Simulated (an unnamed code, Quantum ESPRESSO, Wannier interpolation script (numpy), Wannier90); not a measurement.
# Berry curvature and Hall response of free-standing square Co monolayer, spacing 3.0 A, part 2 of 3

Aim: the intrinsic anomalous Hall and Nernst conductivities of free-standing square Co monolayer, spacing 3.0 A, and how far they are converged.

Quantum ESPRESSO and Wannier90; PBE, plane waves, spinors with spin–orbit coupling; Wannier interpolation.

So far. Step 2 (Self-consistent run): The run ends ferromagnetic, in the typed pattern. Step 6 (A variant): The number of functions must equal the number of projections that were written, unless a subset of them is selected.

## (7) Wannier90

Level of this step: PBE plane-wave DFT on spinors with spin-orbit coupling, PseudoDojo norm-conserving fully relativistic potentials; Wannier functions (Wannier90).

The subspace is chosen for smoothness across the zone with the frozen states kept; with no localisation steps the functions are the projections of the trial orbitals on that subspace.

w.win reads:

```
num_wann = 18
num_bands = 81
exclude_bands = 1-8
dis_win_max = 23.34
dis_froz_max = 0.73
dis_num_iter = 100
dis_conv_tol = 1e-7
dis_mix_ratio = 0.8
num_iter = 0
conv_tol = 1e-6
conv_window = 4
num_print_cycles = 50
guiding_centres = true
spinors = true
spn_formatted = true
write_u_matrices = true
begin projections
f=0.000000,0.000000,0.500000:s;p;d
end projections
begin unit_cell_cart
ang
 3.00000000 0.00000000 0.00000000
 0.00000000 3.00000000 0.00000000
 0.00000000 0.00000000 14.00000000
end unit_cell_cart
begin atoms_frac
Co 0.00000000 0.00000000 0.50000000
end atoms_frac
mp_grid = 5 5 1
begin kpoints
 0.0000000000 0.0000000000 0.0000000000
 0.0000000000 0.2000000000 0.0000000000
 0.0000000000 0.4000000000 0.0000000000
 ... (the rest of the uniform mesh)
end kpoints
```

Started as:

```bash
$ OMP_NUM_THREADS=1 mpirun -n 2 wannier90.x w > wannier90.out
```

Log:

```text
[excerpt: banners, tables of k-points and intermediate centres left out]
                                    SYSTEM
                                    ------
                              Lattice Vectors (Ang)
                    a_1     3.000000   0.000000   0.000000
                    a_2     0.000000   3.000000   0.000000
                    a_3     0.000000   0.000000  14.000000
                   Unit Cell Volume:     126.00000  (Ang^3)
                        Reciprocal-Space Vectors (Ang^-1)
                    b_1     2.094395   0.000000   0.000000
                    b_2     0.000000   2.094395   0.000000
                    b_3     0.000000   0.000000   0.448799
 *----------------------------------------------------------------------------*
 |   Site       Fractional Coordinate          Cartesian Coordinate (Ang)     |
 +----------------------------------------------------------------------------+
 | co   1   0.00000   0.00000   0.50000   |    0.00000   0.00000   7.00000    |
 *----------------------------------------------------------------------------*
                                ------------
                                K-POINT GRID
                                ------------
             Grid size =  5 x  5 x  1      Total points =   25
 *---------------------------------- MAIN ------------------------------------*
 |  Number of Wannier Functions               :                18             |
 |  Number of Objective Wannier Functions     :                18             |
 |  Number of input Bloch states              :                81             |
 |  Output verbosity (1=low, 5=high)          :                 1             |
[... cut ...]
 |  Iter     Omega_I(i-1)      Omega_I(i)      Delta (frac.)    Time   |<-- DIS
 +---------------------------------------------------------------------+<-- DIS
[... further iterations ...]
             <<<      Delta < 1.000E-07  over  3 iterations     >>>
             <<< Disentanglement convergence criteria satisfied >>>
        Final Omega_I    15.47868377 (Ang^2)
 +----------------------------------------------------------------------------+
 Writing checkpoint file w.chk... done
 *------------------------------- WANNIERISE ---------------------------------*
[... further iterations ...]
 | Iter  Delta Spread     RMS Gradient      Spread (Ang^2)  |<-- CONV
 +--------------------------------------------------------------------+<-- CONV
 Initial State
      0     0.250E+02     0.0000000000       25.0482039664  <-- CONV
 Final State
  WF centre and spread    1  (  0.000000, -0.000000,  7.000000 )     2.09899877
  WF centre and spread    2  ( -0.000000,  0.000000,  7.000000 )     2.12784006
  WF centre and spread    3  (  0.000000,  0.000000,  7.000000 )     3.31476507
  WF centre and spread    4  (  0.000000,  0.000000,  7.000000 )     3.04593908
  WF centre and spread    5  (  0.000000, -0.000000,  7.000000 )     2.21939642
  WF centre and spread    6  ( -0.000000,  0.000000,  7.000000 )     2.30585273
  WF centre and spread    7  ( -0.000000, -0.000000,  7.000000 )     2.21939642
  WF centre and spread    8  ( -0.000000, -0.000000,  7.000000 )     2.30585273
  WF centre and spread    9  (  0.000000,  0.000000,  7.000000 )     0.50902664
  WF centre and spread   10  ( -0.000000,  0.000000,  7.000000 )     0.58053473
  WF centre and spread   11  (  0.000000, -0.000000,  7.000000 )     0.50023913
  WF centre and spread   12  (  0.000000, -0.000000,  7.000000 )     0.58318983
  WF centre and spread   13  (  0.000000,  0.000000,  7.000000 )     0.50023913
  WF centre and spread   14  (  0.000000,  0.000000,  7.000000 )     0.58318983
  WF centre and spread   15  (  0.000000, -0.000000,  7.000000 )     0.52229082
  WF centre and spread   16  ( -0.000000, -0.000000,  7.000000 )     0.55078444
  WF centre and spread   17  ( -0.000000, -0.000000,  7.000000 )     0.50120132
  WF centre and spread   18  ( -0.000000,  0.000000,  7.000000 )     0.57946682
  Sum of centres and spreads (  0.000000, -0.000000,126.000000 )    25.04820397
         Spreads (Ang^2)       Omega I      =    15.478683770
        ================       Omega D      =     0.000014403
                               Omega OD     =     9.569505793
    Final Spread (Ang^2)       Omega Total  =    25.048203966
 Writing checkpoint file w.chk... done
 *---------------------------------------------------------------------------*
 |                               PLOTTING                                    |
 *---------------------------------------------------------------------------*
 All done: wannier90 exiting
```

This step gave:

```yaml
gauge_invariant_spread: 15.48 Å²
diagonal_spread: 1.44e-5 Å²
off_diagonal_spread: 9.570 Å²
total_spread: 25.05 Å²
```

## (8) Check of the interpolation

Before any sum the model is held against the path.

w.win reads:

```
(the same file with)
geninterp = true
```

Started as:

```bash
$ OMP_NUM_THREADS=1 postw90.x w > geninterp.out
```

Log:

```text
[excerpt: banners, tables of k-points and intermediate centres left out]
                                    SYSTEM
                                    ------
                              Lattice Vectors (Ang)
                    a_1     3.000000   0.000000   0.000000
                    a_2     0.000000   3.000000   0.000000
                    a_3     0.000000   0.000000  14.000000
                   Unit Cell Volume:     126.00000  (Ang^3)
                        Reciprocal-Space Vectors (Ang^-1)
                    b_1     2.094395   0.000000   0.000000
                    b_2     0.000000   2.094395   0.000000
                    b_3     0.000000   0.000000   0.448799
 *----------------------------------------------------------------------------*
 |   Site       Fractional Coordinate          Cartesian Coordinate (Ang)     |
 +----------------------------------------------------------------------------+
 | co   1   0.00000   0.00000   0.50000   |    0.00000   0.00000   7.00000    |
 *----------------------------------------------------------------------------*
 *-------------------------------- POSTW90 -----------------------------------*
 |  Number of Wannier Functions               :                18             |
 |  Number of electrons per state             :                 1             |
 |  Scissor shift applied to conduction bands :             0.000             |
 |  Number of valence bands                   :       not defined             |
 |  Fermi energy (eV)                         :             0.000             |
 |  Output verbosity (1=low, 5=high)          :                 1             |
 |  Timing Level (1=low, 5=high)              :                 1             |
 |  Optimisation (0=memory, 3=speed)          :                 3             |
[... cut ...]
 *----------------------------------------------------------------------------*
 *----------------------------------------------------------------------------*
 *------------------------Generic Band Interpolation--------------------------*
 |  Compute Properties at given k-points      :                 T             |
 |  Calculate band gradients                  :                 F             |
 |  Write data into a single file             :                 T             |
 *----------------------------------------------------------------------------*
 *---------------------------------- K-MESH ----------------------------------*
 +----------------------------------------------------------------------------+
 |                    Distance to Nearest-Neighbour Shells                    |
 |                    ------------------------------------                    |
 |          Shell             Distance (Ang^-1)          Multiplicity         |
 |          -----             -----------------          ------------         |
 +----------------------------------------------------------------------------+
 | The b-vectors are chosen automatically                                     |
 | The following shells are used:                       1,  2                 |
 +----------------------------------------------------------------------------+
 |                        Shell   # Nearest-Neighbours                        |
 |                        -----   --------------------                        |
 |                          1               4                                 |
 |                          2               2                                 |
 +----------------------------------------------------------------------------+
 | Completeness relation is fully satisfied [Eq. (B1), PRB 56, 12847 (1997)]  |
 +----------------------------------------------------------------------------+
 |                  b_k Vectors (Ang^-1) and Weights (Ang^2)                  |
 |                  ----------------------------------------                  |
 |            No.         b_k(x)      b_k(y)      b_k(z)        w_b           |
 |            ---        --------------------------------     --------        |
 +----------------------------------------------------------------------------+
 |                           b_k Directions (Ang^-1)                          |
 |                           -----------------------                          |
 |            No.           x           y           z                         |
 |            ---        --------------------------------                     |
 +----------------------------------------------------------------------------+
 Reading restart information from file w.chk :
 written on   at 21:31:32 ... done
 *---------------------------------------------------------------------------*
 |                      Generic Band Interpolation routines                  |
 *---------------------------------------------------------------------------*
 |                                All done.                                  |
 *---------------------------------------------------------------------------*
 All done: postw90 exiting
```

Wannier model against the run's bands. The electronic bands at the labelled points (eV, zero at the Fermi level; # counts the bands kept):

```csv
point,#6,#7,#8,#9,#10,#11,#12,#13
Γ,-1.99,-1.93,-1.10,-0.32,0.31,0.38,0.75,1.37
halfway,-1.94,-1.88,-0.81,-0.17,-0.17,0.38,0.54,2.75
X,-1.29,-0.45,-0.01,0.34,0.41,1.07,1.20,1.35
halfway,-0.47,-0.37,-0.34,0.07,0.07,1.97,2.53,2.71
M,-0.76,-0.24,-0.17,0.14,0.50,4.54,4.63,4.64
halfway,-1.44,-1.19,-0.54,-0.15,-0.06,0.08,0.35,4.16
Γ,-1.99,-1.93,-1.10,-0.32,0.31,0.38,0.75,1.37
```

The same for DFT:

```
point     #6     #7     #8     #9   #10   #11   #12   #13
    Γ  -1.99  -1.93  -1.10  -0.32  0.31  0.38  0.75  1.37
    X  -1.28  -0.46  -0.01   0.34  0.41  1.05  1.15  1.34
    M  -0.75  -0.24  -0.18   0.14  0.50  4.34  4.38  4.43
    Γ  -1.99  -1.93  -1.10  -0.32  0.31  0.38  0.75  1.37
```

Numbers from this step:

* miss along the path near the Fermi energy, r.m.s.: 0.0148 eV
* miss along the path near the Fermi energy, largest: 0.0889 eV

## (9) Hall conductivity by postw90

postw90 sums the same curvature point by point at zero temperature, here on a coarse mesh as a check of size and sign.

w.win reads:

```
(the same file with)
berry = true
berry_task = ahc
berry_kmesh = 50 50 1
berry_curv_adpt_kmesh = 5
berry_curv_adpt_kmesh_thresh = 50
fermi_energy_min = -3.2669
fermi_energy_max = -1.2669
fermi_energy_step = 0.1
```

Started as:

```bash
$ OMP_NUM_THREADS=1 mpirun -n 2 postw90.x w > ahc.out
```

Log:

```text
[excerpt: banners, tables of k-points and intermediate centres left out]
                                    SYSTEM
                                    ------
                              Lattice Vectors (Ang)
                    a_1     3.000000   0.000000   0.000000
                    a_2     0.000000   3.000000   0.000000
                    a_3     0.000000   0.000000  14.000000
                   Unit Cell Volume:     126.00000  (Ang^3)
                        Reciprocal-Space Vectors (Ang^-1)
                    b_1     2.094395   0.000000   0.000000
                    b_2     0.000000   2.094395   0.000000
                    b_3     0.000000   0.000000   0.448799
 *----------------------------------------------------------------------------*
 |   Site       Fractional Coordinate          Cartesian Coordinate (Ang)     |
 +----------------------------------------------------------------------------+
 | co   1   0.00000   0.00000   0.50000   |    0.00000   0.00000   7.00000    |
 *----------------------------------------------------------------------------*
 *-------------------------------- POSTW90 -----------------------------------*
 |  Number of Wannier Functions               :                18             |
 |  Number of electrons per state             :                 1             |
 |  Scissor shift applied to conduction bands :             0.000             |
 |  Number of valence bands                   :       not defined             |
 |  Fermi energy     :      21 steps from   -3.267 to   -1.267 eV             |
 |  Output verbosity (1=low, 5=high)          :                 1             |
 |  Timing Level (1=low, 5=high)              :                 1             |
 |  Optimisation (0=memory, 3=speed)          :                 3             |
[... cut ...]
 ==========     0.0000    -0.0000   -87.8360
 Fermi energy (ev):   -2.2669
  Points triggering refinement:   24( 0.96%)
 AHC (S/cm)       x          y          z
 ==========    -0.0000     0.0000  -218.1871
 Fermi energy (ev):   -2.1669
  Points triggering refinement:    4( 0.16%)
 AHC (S/cm)       x          y          z
 ==========     0.0000     0.0000     0.8622
 Fermi energy (ev):   -2.0669
  Points triggering refinement:    0( 0.00%)
 AHC (S/cm)       x          y          z
 ==========     0.0000     0.0000   201.3746
 Fermi energy (ev):   -1.9669
  Points triggering refinement:   12( 0.48%)
 AHC (S/cm)       x          y          z
 ==========     0.0000    -0.0000   460.5258
 Fermi energy (ev):   -1.8669
  Points triggering refinement:   20( 0.80%)
 AHC (S/cm)       x          y          z
 ==========     0.0000    -0.0000   316.5818
 Fermi energy (ev):   -1.7669
  Points triggering refinement:   12( 0.48%)
 AHC (S/cm)       x          y          z
 ==========     0.0000    -0.0000   130.0536
 Fermi energy (ev):   -1.6669
  Points triggering refinement:    0( 0.00%)
 AHC (S/cm)       x          y          z
 ==========     0.0000    -0.0000    72.3521
 Fermi energy (ev):   -1.5669
  Points triggering refinement:    0( 0.00%)
 AHC (S/cm)       x          y          z
 ==========     0.0000    -0.0000    54.5693
 Fermi energy (ev):   -1.4669
  Points triggering refinement:    0( 0.00%)
 AHC (S/cm)       x          y          z
 ==========     0.0000    -0.0000    38.9350
 Fermi energy (ev):   -1.3669
  Points triggering refinement:    0( 0.00%)
 AHC (S/cm)       x          y          z
 ==========     0.0000    -0.0000    30.5637
 Fermi energy (ev):   -1.2669
  Points triggering refinement:    0( 0.00%)
 AHC (S/cm)       x          y          z
 ==========     0.0000    -0.0000    23.2706
 All done: postw90 exiting
```

T = 0 K, mesh [50, 50, 1]. Anomalous Hall conductivity, xy against shift of the Fermi energy, zero at the Fermi energy typed for the model:

| shift of the Fermi energy (eV) | anomalous Hall conductivity, xy (e²/h) |
| --- | --- |
| -1.000 | -0.182 |
| -0.900 | -0.228 |
| -0.800 | -0.289 |
| -0.700 | -0.396 |
| -0.600 | -0.628 |
| -0.500 | -1.14 |
| -0.400 | -1.74 |
| -0.300 | -0.527 |
| -0.200 | -0.826 |
| -0.100 | -0.317 |
| 0.000 | -0.789 |
| 0.100 | 0.003 |
| 0.200 | 0.728 |
| 0.300 | 1.66 |
| 0.400 | 1.14 |
| 0.500 | 0.47 |
| 0.600 | 0.262 |
| 0.700 | 0.197 |
| 0.800 | 0.141 |
| 0.900 | 0.111 |
| 1.000 | 0.084 |

The scan is centred on the Fermi energy typed for the model. At zero temperature and on this coarse mesh it is a rough check: at zero shift it gives -0.789 against -0.634 from the script's dense sum.

[end of part 2 of 3]

[Logs and program files are shortened in this print: banners, set-up blocks, solver, clock and traceback lines can be left out without a mark of their own.]

[Logs are printed without paths, hosts, clocks, repeated set-up lines and the standing remarks that a program may print on its own settings, such as how far it seeks lower states.]

[Hosts, paths, dates, database ids (printed as entryN), source tags and the programs' standing remarks are cut or masked in the printed files.]

[Where a cell is said to come from a database of computed structures, the database is the Materials Project.]

[Lattice constants of own cells that a recipe calls measured were typed without a cited source.]

[This study's Quantum ESPRESSO runs used version 7.5.]
